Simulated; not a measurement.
# Cd/MgO/TaN: the effect of an inserted layer, part 2 of 8

Aim: how does a layer inserted at one face change the conductance of Cd/MgO/TaN? The lower electrode is Cd hcp(0001), the upper one TaN rock salt(111); the barrier is MgO rock salt(111) (O and O faces). In the first transport cell, after relaxation, the nearest pair of electrode and barrier is Cd–O at 2.04 Å, along the normal, at the lower face and N–O at 3.13 Å, at a slant, too long for a bond, at the upper one. A gap without bonds adds to the barrier. Added layers are forced onto the same net, whatever their own spacing. All share a net of side 3.03 Å, which strains the lower electrode by +0.0 %, the upper one by -3.0 % and the barrier by +0.8 %, against typed lattice constants near PBE's. The first steps treat the bulk electrodes alone.

PBE DFT, plane waves, PAW files (the session's first sound run).

So far: Set-up; The strained electrode, 2 atoms, electrode Cd hcp(0001).

## 3. The strained electrode, 6 atoms, electrode TaN rock salt(111)

System of this step: TaN. The structure is trigonal, space group R-3m (No. 166). The conventional cell has a = 3.030 Å, b = 3.030 Å, c = 7.819 Å, α = 90.00°, β = 90.00°, γ = 120.00°. Nearest to Ta lie 6 N at 2.18 Å. N has 6 Ta at 2.18 Å nearest. Farther neighbours and most contacts between anions are not listed.

The electrode is held to the junction's net and relaxed along the normal; its spacing is used for the ideal lead layers.

input.yaml

```yaml
crystal:
  lattice:
    - [3.03, 0.0, 0.0]
    - [-1.515, 2.6240569735, 0.0]
    - [0.0, 0.0, 7.8192620236]
  atoms:
    - { symbol: Ta, position: [0.0, 0.0, 0.0] }
    - { symbol: "N", position: [0.3333333333, 0.6666666667, 0.1666666667] }
    - { symbol: Ta, position: [0.6666666667, 0.3333333333, 0.3333333333] }
    - { symbol: "N", position: [0.0, 0.0, 0.5] }
    - { symbol: Ta, position: [0.3333333333, 0.6666666667, 0.6666666667] }
    - { symbol: "N", position: [0.6666666667, 0.3333333333, 0.8333333333] }
kpoints:
  mp_grid: { grid: [12, 12, 4] }
scf:
  occupations: { method: fermi_dirac, width: 0.1 }
  max_iter: 150
hamiltonian:
  xc: pbe
relax:
  f_tol: 0.01
  max_steps: 40
  cell: { fix: [a, b, angles] }
```

The run is started by

```sh
$ dft run input.yaml --threads 4 --pin off --max-ram 10240MiB --backend cpu --events-out ev --progress --plain --runs-dir out
```

Numbers of over 12 decimals in the logs are rounded to 6 here.

What it wrote:

```text
[...]
Crystal: 6 atoms, lattice volume = 62.170 Å³
Basis set: ecut = 420 eV, 1215 PW (Γ), exchange–correlation on 48×48×108 points (8 copies of the dense FFT grid, shifted against one another)
Bands: 33, of which v1, the nominal top of the filled ones, is band 27 counted from 1 (26 counted from 0)
Symmetry: 36 space group operations
[...]
k-points: 69 of 576
[...]
SCF iter   1: F=—  HF=-30953.635866 eV  |F-HF|=—  |Δ(HF+E_count)|=         —  Δρ=2.23e-3  dr2=1.39e-3  ethr=1.77e-3  ⟨swp⟩=5.4  Hψ=20159  notcnv=0  defer=18
automatic band count: the SCF goes on with 39 bands, as 33 were too few: the levels above may hold too much charge
[...]
SCF iter   2: F=—  HF=-30953.635490 eV  |F-HF|=—  |Δ(HF+E_count)|=   3.76e-4  Δρ=1.23e-3  dr2=3.53e-4  ethr=2.57e-6  ⟨swp⟩=2.1  Hψ=5045  notcnv=0  defer=21
[...]
SCF iter   6: F=-30953.635848 eV  HF=-30953.635848 eV  |F-HF|=1.35e-10  |Δ(HF+E_count)|=   4.00e-9  Δρ=1.50e-6  dr2=5.73e-10  ethr=3.38e-11  ⟨swp⟩=1.9  Hψ=8239  notcnv=0
SCF 1 converged in 6 iterations: F = -30953.635848 eV  dr2 = 5.73e-10
[...]
relax step   1: F+E_penalty+E_count = -30953.63584804 eV  Δ(F+E_penalty+E_count) = +0.000e0 eV  max|allowed force component| = 1.946e-26 eV/Å  Δτ_max = 0.0000 Å  P = +14.273 GPa  Ω = 62.170 Å³  fix = [a, b, alpha, beta, gamma]  reactions: a +16.575, b +16.575 GPa  (6 SCF iters, dr2 threshold 1.00e-7 eV, accepted)
Crystal: 6 atoms, lattice volume = 63.743 Å³
Basis set: ecut = 420 eV, 1227 PW (Γ), exchange–correlation on 48×48×108 points (8 copies of the dense FFT grid, shifted against one another)
Bands: 39, of which v1, the nominal top of the filled ones, is band 27 counted from 1 (26 counted from 0)
[...]
SCF iter   6: F=-30953.672917 eV  HF=-30953.672917 eV  |F-HF|=7.17e-10  |Δ(HF+E_count)|=   1.76e-8  Δρ=1.65e-6  dr2=1.65e-9  ethr=1.08e-10  ⟨swp⟩=1.9  Hψ=8025  notcnv=0
SCF 2 converged in 6 iterations: F = -30953.672917 eV  dr2 = 1.65e-9
relax step   2: F+E_penalty+E_count = -30953.67291724 eV  Δ(F+E_penalty+E_count) = -3.707e-2 eV  max|allowed force component| = 1.189e-26 eV/Å  Δτ_max = 0.0000 Å  P = +5.093 GPa  Ω = 63.743 Å³  energy of the carried Pulay correction = -5.078e-3 eV  fix = [a, b, alpha, beta, gamma]  reactions: a +8.041, b +8.041 GPa  (6 SCF iters, dr2 threshold 6.00e-7 eV, accepted)
Crystal: 6 atoms, lattice volume = 63.622 Å³
[...]
SCF iter   6: F=-30953.673629 eV  HF=-30953.673629 eV  |F-HF|=7.28e-12  |Δ(HF+E_count)|=  8.00e-11  Δρ=1.26e-7  dr2=7.38e-12  ethr=1.20e-12  ⟨swp⟩=1.0  Hψ=6885  notcnv=0
SCF 3 converged in 6 iterations: F = -30953.673629 eV  dr2 = 7.38e-12
relax step   3: F+E_penalty+E_count = -30953.67362928 eV  Δ(F+E_penalty+E_count) = -7.120e-4 eV  max|allowed force component| = 6.889e-27 eV/Å  Δτ_max = 0.0000 Å  P = +5.753 GPa  Ω = 63.622 Å³  energy of the carried Pulay correction = -4.692e-3 eV  fix = [a, b, alpha, beta, gamma]  reactions: a +8.661, b +8.661 GPa  (6 SCF iters, dr2 threshold 6.00e-7 eV, accepted)
[...]
relax step   4: F+E_penalty+E_count = -30953.67366364 eV  Δ(F+E_penalty+E_count) = -3.436e-5 eV  max|allowed force component| = 1.902e-27 eV/Å  Δτ_max = 0.0000 Å  P = +5.809 GPa  Ω = 63.612 Å³  energy of the carried Pulay correction = -4.660e-3 eV  fix = [a, b, alpha, beta, gamma]  reactions: a +8.713, b +8.713 GPa  (6 SCF iters, dr2 threshold 9.70e-9 eV, accepted)
[...]
relax step   5: F+E_penalty+E_count = -30953.67934087 eV  Δ(F+E_penalty+E_count) = -5.677e-3 eV  max|allowed force component| = 2.608e-28 eV/Å  Δτ_max = 0.0000 Å  P = +5.939 GPa  Ω = 63.612 Å³  fix = [a, b, alpha, beta, gamma]  reactions: a +8.784, b +8.784 GPa  stress off target by 2.48e-1 GPa on what of the cell is left free  SCF on the basis re-selected at this cell (its energy is not comparable with the rows above)  (6 SCF iters)
[...]
relax step   6: F+E_penalty+E_count = -30953.67924505 eV  Δ(F+E_penalty+E_count) = +9.582e-5 eV  max|allowed force component| = 1.033e-26 eV/Å  Δτ_max = 0.0000 Å  P = +5.721 GPa  Ω = 63.652 Å³  energy of the carried Pulay correction = -1.274e-4 eV  fix = [a, b, alpha, beta, gamma]  reactions: a +8.579, b +8.579 GPa  (6 SCF iters, dr2 threshold 1.54e-7 eV, accepted)
[...]
SCF iter   1: F=—  HF=-30953.679441 eV  |F-HF|=—  |Δ(HF+E_count)|=         —  Δρ=5.37e-6  dr2=3.06e-9  ethr=4.53e-8  ⟨swp⟩=3.2  Hψ=17641  notcnv=0
eigensolver tolerance schedule: the retry pair's looser diagonalisation over-reported the residual by 8011.46 of it (diagonalisation noise at 0.13 of the residual, at the tolerance the schedule requests for it); recorded, not acted on — ethr = c·dr2/N_el stays at c = 1.0e-1
SCF iter   2: F=—  HF=-30953.679398 eV  |F-HF|=—  |Δ(HF+E_count)|=   4.31e-5  Δρ=2.57e-6  dr2=4.70e-10  ethr=5.66e-12  ⟨swp⟩=3.0  Hψ=5428  notcnv=0
[...]
SCF iter   7: F=-30953.679398 eV  HF=-30953.679398 eV  |F-HF|=7.28e-12  |Δ(HF+E_count)|=  2.18e-11  Δρ=4.25e-10  dr2=1.12e-16  ethr=1.00e-12  ⟨swp⟩=1.0  Hψ=5659  notcnv=0
SCF 7 converged in 7 iterations: F = -30953.679398 eV  dr2 = 1.12e-16
relax step   7: F+E_penalty+E_count = -30953.67939828 eV  Δ(F+E_penalty+E_count) = -1.532e-4 eV  max|allowed force component| = 4.562e-28 eV/Å  Δτ_max = 0.0000 Å  P = +5.723 GPa  Ω = 63.652 Å³  fix = [a, b, alpha, beta, gamma]  reactions: a +8.580, b +8.580 GPa  stress off target by 8.41e-3 GPa on what of the cell is left free  SCF on the basis re-selected at this cell (its energy is not comparable with the rows above)  (7 SCF iters)
[...]
SCF converged after 7 iterations
Free energy (F): -30953.679398 eV
[...]
Internal energy: -30953.589754 eV  (E = F + TS)
E sigma→0 (E₀):  -30953.634576 eV
Entropy (-TS):   -0.089644 eV (-14.941 meV/atom)
Fermi energy:    21.688758 eV
[...]
--- Stress (GPa, compression-positive) ---
        8.579614       0.000000       0.000000
        0.000000       8.579614      -0.000000
        0.000000      -0.000000       0.008409
  P = ⅓ Tr σ = 5.7225 GPa (57.225 kbar)
--- Relaxed structure (5 steps of the walk, 5 accepted, 2 SCFs on fresh bases) ---
[...]
cell:  # Å, volume = 63.6519 Å³
    - [3.030000, 0, 0]
    - [-1.515000, 2.624057, 0]
    - [0, 0, 8.005634]
  atoms:
    - { symbol: Ta, position: [0, 0, 0] }
    - { symbol: N, position: [0.333333, 0.666667, 0.166667] }
    - { symbol: Ta, position: [0.666667, 0.333333, 0.333333] }
    - { symbol: N, position: [0, 0, 0.5] }
    - { symbol: Ta, position: [0.333333, 0.666667, 0.666667] }
    - { symbol: N, position: [0.666667, 0.333333, 0.833333] }
```

Elapsed: 14 s, on 4 threads of Arm Neoverse V1, shared host; peak memory 0.38 GiB; 54 s of CPU time.

Step by step:

```
step  energy less that of the first step (eV)  largest force component (eV/Å)  pressure (GPa)  volume (Å³)
   1                                   0.0000                          0.0000           14.27        62.17
   2                                  -0.0371                          0.0000            5.09        63.74
   3                                  -0.0378                          0.0000            5.75        63.62
   4                                  -0.0378                          0.0000            5.81        63.61
  5*                                  -0.0435                          0.0000            5.94        63.61
   6                                  -0.0434                          0.0000            5.72        63.65
  7*                                  -0.0435                          0.0000            5.72        63.65
```

Relaxation steps marked * repeat the geometry before them on a plane-wave basis chosen anew for their cell, so energy and pressure can jump there.

The run keeps the 36 symmetry operations that it works with, so distortions that break them were not tested.

```
conventional cell, symmetrised  before  after  change
                         a (Å)   3.030  3.030  +0.0 %
                         b (Å)   3.030  3.030  +0.0 %
                         c (Å)   7.819  8.006  +2.4 %
              volume (Å³/atom)   10.36  10.61  +2.4 %
```

The relaxed structure:

```xyz
6
Lattice="3.0300 0.0000 0.0000 -1.5150 2.6241 0.0000 0.0000 0.0000 8.0056" Properties=species:S:1:pos:R:3 pbc="T T T"
Ta    0.0000    0.0000    0.0000
N     0.0000    1.7494    1.3343
Ta    1.5150    0.8747    2.6685
N     0.0000    0.0000    4.0028
Ta    0.0000    1.7494    5.3371
N     1.5150    0.8747    6.6714
```

Numbers from this step:

* free energy: -30953.6794 eV
* Fermi energy: 21.69 eV
* pressure: 5.723 GPa

The cell grew by 2.4 % in volume.

[end of part 2 of 8]

[Logs are printed without paths, hosts, clocks, repeated set-up lines and the standing remarks that a program may print on its own settings, such as how far it seeks lower states.]

[Hosts, paths, dates, database ids (printed as entryN), source tags and the programs' standing remarks are cut or masked in the printed files.]
